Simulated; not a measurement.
# The 2H-WSeTe bilayer (2H stacking) under a gate, part 2 of 2

Aim: charge, voltage and capacitance of the 2H-WSeTe bilayer (2H stacking) in a field-effect set-up.

Plane-wave DFT, PBE-D3(BJ), built-in PAW.

So far. Step 10 (Gated layer, added electrons -6×10¹³ per cm²): Against the uncharged case this takes -4.76 V.

## (11) Gated layer, added electrons -10×10¹³ per cm²

The input, input.yaml:

```yaml
crystal:
  lattice:
    - [3.3915398109, 0.0, 0.0]
    - [-1.6957699055, 2.9371596342, 0.0]
    - [0.0, 0.0, 51.0517989722]
  atoms:
    - { symbol: Te, position: [0.3333333333, 0.6666666667, 0.4005735432] }
    - { symbol: W, position: [0.0, 0.0, 0.4374206341] }
    - { symbol: Se, position: [0.3333333333, 0.6666666667, 0.4693975058] }
    - { symbol: Te, position: [0.0, 0.0, 0.5305688059] }
    - { symbol: W, position: [0.3333333333, 0.6666666667, 0.5674488132] }
    - { symbol: Se, position: [0.0, 0.0, 0.5994264568] }
  periodic: [true, true, false]
  symmetry: { detect: true }
total_charge: 0.099615
kpoints:
  mp_grid: { grid: [48, 48, 1] }
  band_path:
    path: [[0, 0, 0], [0.5, 0, 0], [0.33333333, 0.33333333, 0], [0, 0, 0]]
    npoints: 16
hamiltonian:
  xc: pbe
  dispersion: d3bj
scf:
  occupations: { method: fermi_dirac, width: 0.02585 }
  convergence: { dr2_threshold: 1.0e-10 }
output:
  forces: true
  eigenvalues: true
  dos: { projected: true, e_range: [-3, 3], de: 0.01 }
  write_potential: true
  write_density: true
  volumetric_format: npy
  elf: true
external_charges:
  - { charge: 0, barrier: 10, axis: 3, height: 34.102, sigma: 0.25 }
  - { charge: -0.099615, axis: 3, height: 35.602, sigma: 0.5 }
```

Started as:

```console
$ dft run input.yaml --threads 4 --pin off --max-ram 16384MiB --backend cpu --events-out ev --progress --plain --runs-dir out
```

The job ended after 8.6 min (4 threads of Arm Neoverse V1, shared host; peak memory 3.8 GiB).

The density of states has structure finer than the step of the table below, so its rows give means over 0.1 eV, whole bins alone (the curve runs from -3 to 1.99 eV). Peaks (eV: height): -2.56: 11.4, -1.93: 11.8, -1.89: 9.05, -1.06: 11.2, -0.35: 8.85, 1.66: 9.55, 1.72: 9.33.

Density of states against energy, zero at the Fermi level; means over each step:

energy (eV), density of states (states/eV a cell) and a bar:
```
     -2.9        4.3 ###############
     -2.8        4.3 ###############
     -2.7        5.3 ###################
     -2.6        8.3 ##############################
     -2.5        6.5 #######################
     -2.4        4.9 #################
     -2.3        4.3 ###############
     -2.2        4.2 ###############
     -2.1        4.8 #################
     -2.0        5.9 #####################
     -1.9        8.3 ##############################
     -1.8        5.6 ####################
     -1.7        5.4 ####################
     -1.6        5.3 ###################
     -1.5        4.5 ################
     -1.4        4.7 #################
     -1.3        3.8 ##############
     -1.2        3.8 ##############
     -1.1        7.2 ##########################
     -1.0        7.7 ############################
     -0.9        4.8 #################
     -0.8        2.8 ##########
     -0.7        1.9 #######
     -0.6        1.6 ######
     -0.5        2.2 ########
     -0.4        5.3 ###################
     -0.3        4.9 ##################
     -0.2        3.3 ############
     -0.1        2.1 #######
      0.0        1.4 #####
      0.1        0.3 #
      0.2        0.0 
      0.3        0.0 
      0.4        0.0 
      0.5        0.0 
      0.6        0.0 
      0.7        0.0 
      0.8        0.2 #
      0.9        1.6 ######
      1.0        2.2 ########
      1.1        3.0 ###########
      1.2        3.8 ##############
      1.3        2.4 #########
      1.4        1.8 #######
      1.5        2.2 ########
      1.6        5.1 ##################
      1.7        8.3 ##############################
      1.8        8.3 ##############################
      1.9        8.2 #############################
```

Against the uncharged case this takes -7.66 V.

## (12) The series together

This step: plane-wave DFT, PBE-D3(BJ), built-in PAW; charging by gates.

The potential behind each gate is read from every run and counted from the uncharged case.

Voltage on the gate against the layer's Fermi level, from the uncharged case. Gate voltage against added electrons:

```tsv
added electrons (10¹³ per cm²)	gate voltage (V)
-10.00	-7.66
-6.00	-4.76
-3.00	-2.58
-1.00	-1.11
0.00	0
1.00	1.20
3.00	2.78
6.00	5.00
10.00	7.77
```

Charge step over voltage step between neighbouring densities. Total capacitance against added electrons:

```tsv
added electrons (10¹³ per cm²)	total capacitance (µF/cm²)
-8.00	2.21
-4.50	2.21
-2.00	2.18
-0.50	1.44
0.50	1.34
2.00	2.02
4.50	2.16
8.00	2.32
```

Work function of the face away from the gate. Table of work function of the far face by added electrons:

```tsv
added electrons (1e13 /cm²)	work function of the far face (eV)
-10.00	3.99
-6.00	3.99
-3.00	3.99
-1.00	3.98
0.00	3.59
1.00	3.22
3.00	3.23
6.00	3.27
10.00	3.31
```

By hand: 10¹³ electrons per cm² are 0.001 e/Å², which by Gauss's law end a field of 0.181 V/Å. At 10×10¹³ holes per cm² the field towards a gate is 1.810 V/Å, which over the 5 Å from the outer atoms would drop 9.05 V; the run needs 7.66 V.

## (13) The same run with other settings

This step: plane-wave DFT, PBE-D3(BJ), built-in PAW.

A run with a changed input: it repeats the earlier run at 1 × 10¹³ added electrons per cm² with scf.occupations.method from fermi_dirac to cold, scf.occupations.width from 0.02585 to 0.2 and scf.convergence.dr2_threshold from 1e-10 to 1e-09.

input.yaml, the sections that differ from step 11:

```yaml
total_charge: -0.009961
kpoints:
  mp_grid: { grid: [48, 48, 1] }
scf:
  occupations: { method: cold, width: 0.2 }
  convergence: { dr2_threshold: 1.0e-09 }
output:
  forces: true
  eigenvalues: true
  write_potential: true
  write_density: true
  volumetric_format: npy
external_charges:
  - { charge: 0, barrier: 10, axis: 3, height: 34.102, sigma: 0.25 }
  - { charge: 0.009961, axis: 3, height: 35.602, sigma: 0.5 }
# crystal, hamiltonian: as in step 11
```

Elapsed: 8.4 min, on 4 threads; peak memory 3.8 GiB; 33 min of CPU time.

```tsv
quantity	this run	earlier run	difference
potential beyond the upper barrier and gate, less the barrier, from the Fermi level (eV)	3.716	3.630	0.086
```

It moves by +0.086 eV.

The change shows in the results, which are not taken further.

## (14) A changed input

This step: plane-wave DFT, PBE-D3(BJ), built-in PAW, but for the change named below.

Another changed input: it repeats the earlier run at 1 × 10¹³ added electrons per cm² with hamiltonian.xc from pbe to revpbe, basis.ecutwfc to 250 eV and accuracy to medium.

Edit input.yaml of step 13 so:

```diff
@@ -18,7 +18,7 @@
 hamiltonian:
-  xc: pbe
+  xc: revpbe
   dispersion: d3bj
 scf:
-  occupations: { method: cold, width: 0.2 }
-  convergence: { dr2_threshold: 1.0e-09 }
+  occupations: { method: fermi_dirac, width: 0.02585 }
+  convergence: { dr2_threshold: 1.0e-10 }
 output:
@@ -32 +32,4 @@
   - { charge: 0.009961, axis: 3, height: 35.602, sigma: 0.5 }
+basis:
+  ecutwfc: "250 eV"
+accuracy: medium
```

The job ended after 3.3 min (4 threads; peak memory 2 GiB).

```tsv
quantity	this run	earlier run	difference
potential beyond the upper barrier and gate, less the barrier, from the Fermi level (eV)	3.571	3.630	-0.059
```

It moves by -0.0592 eV.

The change shows in the results, which are not taken further.

## (15) What came out

```
gap with uncharged gates                    : 0.838 eV
gate voltage at 10×10¹³ holes per cm²       : -7.66 V
gate voltage at 10×10¹³ electrons per cm²   : +7.77 V
total capacitance near 8×10¹³ holes per cm² : 2.21 µF/cm²
```

Putting 10×10¹³ holes per cm² on the layer takes -7.66 V on the gate; how far the Fermi level moves against the bands is taken for single layers without spin and with an even electron count alone. Between the first holes and the first electrons the voltage runs over 2.31 V: the drop across the plates for that charge, plus the way of the Fermi level through the region of the 0.84 eV gap. The zero of the voltage lies where the smearing puts the uncharged Fermi level. Plates 5 Å apart would give 1.77 µF/cm² in vacuum; the computed total runs from 1.3 to 2.32 µF/cm². A value over that of the plates means that the screening charge has its centre outside the outer atoms; a low density of states works the other way. Few carriers sample few k-points, so the slopes at the lowest densities depend on the mesh and on the temperature. The gates are charged sheets behind model barriers, not atoms. Spin-orbit coupling is left out, which matters for the bands of elements this heavy.

[Logs are printed without paths, hosts, clocks, repeated set-up lines and the standing remarks that a program may print on its own settings, such as how far it seeks lower states.]

[Hosts, paths, dates, database ids (printed as entryN), source tags and the programs' standing remarks are cut or masked in the printed files.]

[Maps of the electrostatic potential energy from the program leave out the sawtooth potential of an applied field or a dipole correction, so their vacuum need not be flat; planar profiles and work functions include it.]

[The density of states shown here was stored with 400 of the rows of the run's finer table, so its peaks can read low, often by over a quarter, or be missed, and its means over a window can be off by a tenth or more.]
